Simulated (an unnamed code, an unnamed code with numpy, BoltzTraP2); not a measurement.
# Ba2SeO (invented, alpha-NaFeO2 type): electron mobility, acoustic against temperature, fitted and tested on a withheld row

System: Ba2SeO (invented, alpha-NaFeO2 type), 1 O, 1 Se and 2 Ba in the cell, space group R-3m. Cell as run: a = 7.572, b = 7.572, c = 7.572 Å, angles 32.8, 32.8, 32.8°, 4 atoms. From the study “Ba2SeO (invented, alpha-NaFeO2 type): polar coupling, polarons and model mobilities”.

Method: DFT PBE, scalar-relativistic, plane waves, PAW (unnamed code). Settings shared by all rows: cutoff 420 eV. The relaxation-time mobilities include in-scattering, computed again from the inputs after a first pass without it. The continuum model cannot tell whether a carrier traps itself on a few atoms, as holes do in many halides and oxides. Two models stand side by side: the polaron model dresses the carrier and counts polar modes alone, while the relaxation-time model keeps the bare mass and adds acoustic and impurity scattering, so their mobilities need not agree. Hellwarth's formula also reads low where kT is well under the phonon energy, by about 3kT/2ħω. These are closed-form models on parabolic, isotropic bands, good for trends.

Models at n = N_ionised = 1e16 cm^-3; no intervalley or optical deformation scattering.

Results; the value marked ? is withheld:

```csv
temperature (K),"electron mobility, acoustic (cm²/Vs)"
100,28800
150,15700
200,10200
300,5550
400,?
500,2580
700,1560
```

Q: What electron mobility, acoustic should the row at temperature = 400 K hold? Fit a suitable law to the other rows.

**Law.** Phonon-limited mobilities often follow a power of the temperature over a limited range, a straight line of ln μ against ln T. Only rows from 200 K up are used. In symbols, ln μ = c0 + c1 ln T, with electron mobility, acoustic in cm²/Vs.

**Fit.** Least squares on 4 rows: the means are 5.94195 for ln T and 8.2649 for ln μ; the sums about the means are Sxx = 0.916402 and Sxy = -1.37367. So c1 = Sxy/Sxx = -1.499 and c0 = 8.2649 − c1 × 5.94195 = 17.172.

```csv
temperature (K),ln T,ln μ,computed,fit,computed − fit
200,5.2983,9.2301,10200,10197.0,3.0
300,5.7038,8.6216,5550,5552.5,-2.5
500,6.2146,7.8555,2580,2582.0,-2.0
700,6.5511,7.3524,1560,1559.2,0.8
```

The exponent is c1 = -1.5, so μ goes as T^-1.5 over this range. This recovers the T^(−3/2) law that the deformation-potential formula has built in.

**Prediction.** At temperature = 400 K, ln T = 5.9915, the fit gives ln μ = 8.1907, so the law predicts 3607.4 cm²/Vs. The computed value is 3600 cm²/Vs, 7.4 below the prediction (0.2 % of it). The row lies between fitted rows, so this is an interpolation.

Wall times in the study that this comes from, which may hold more runs than are used here (Ba2SeO, 4 atoms), all on 2 threads of Intel Xeon 6975P-C (Granite Rapids), shared host:

| program | run | level | k-mesh | cutoff | dense mesh | runs | wall time |
| --- | --- | --- | --- | --- | --- | --- | --- |
| unnamed code | SCF | PBE | 6×6×6 | 420 eV | – | 2 | 2.5 to 5.1 s each |
| unnamed code | cell relaxation | PBE | 6×6×6 | 420 eV | – | 1 | 8.4 s |
| unnamed code | cell relaxation | PBE | 9×9×9 | 420 eV | – | 2 | 18 to 20 s each |
| unnamed code | SCF, dense-mesh levels and bands, from a saved state | PBE | 9×9×9 | 420 eV | 18×18×18 | 1 | 22 s |
| unnamed code | SCF and states at listed k-points, from a saved state | PBE | 9×9×9 | 420 eV | – | 1 | 8.8 s |
| BoltzTraP2 | BoltzTraP2 interpolation and integration | PBE | – | – | 18×18×18 | 1 | 5.2 s |
| unnamed code | relaxation of atoms and states at listed k-points | PBE | 6×6×6 | 420 eV | – | 6 | 6.1 to 15 s each |
| unnamed code | DFPT phonons | PBE | 9×9×9 | 420 eV | – | 1 | 5.5 min |
| unnamed code | SCF | PBE, spin-orbit | 9×9×9 | 420 eV | – | 1 | 37 s |
| unnamed code | SCF, dense-mesh levels and bands, from a saved state | PBE, spin-orbit | 9×9×9 | 420 eV | 18×18×18 | 1 | 4.6 min |
| unnamed code | SCF and states at listed k-points, from a saved state | PBE, spin-orbit | 9×9×9 | 420 eV | – | 1 | 96 s |
| BoltzTraP2 | BoltzTraP2 interpolation and integration | PBE, spin-orbit | – | – | 18×18×18 | 1 | 6.3 s |

[Launcher and loader lines and one remark on files are left out of these logs.]

[Logs are printed without paths, hosts, clocks, repeated set-up lines and the standing remarks that a program may print on its own settings, such as how far it seeks lower states.]

[Hosts, paths, dates, database ids (printed as entryN), source tags and the programs' standing remarks are cut or masked in the printed files.]
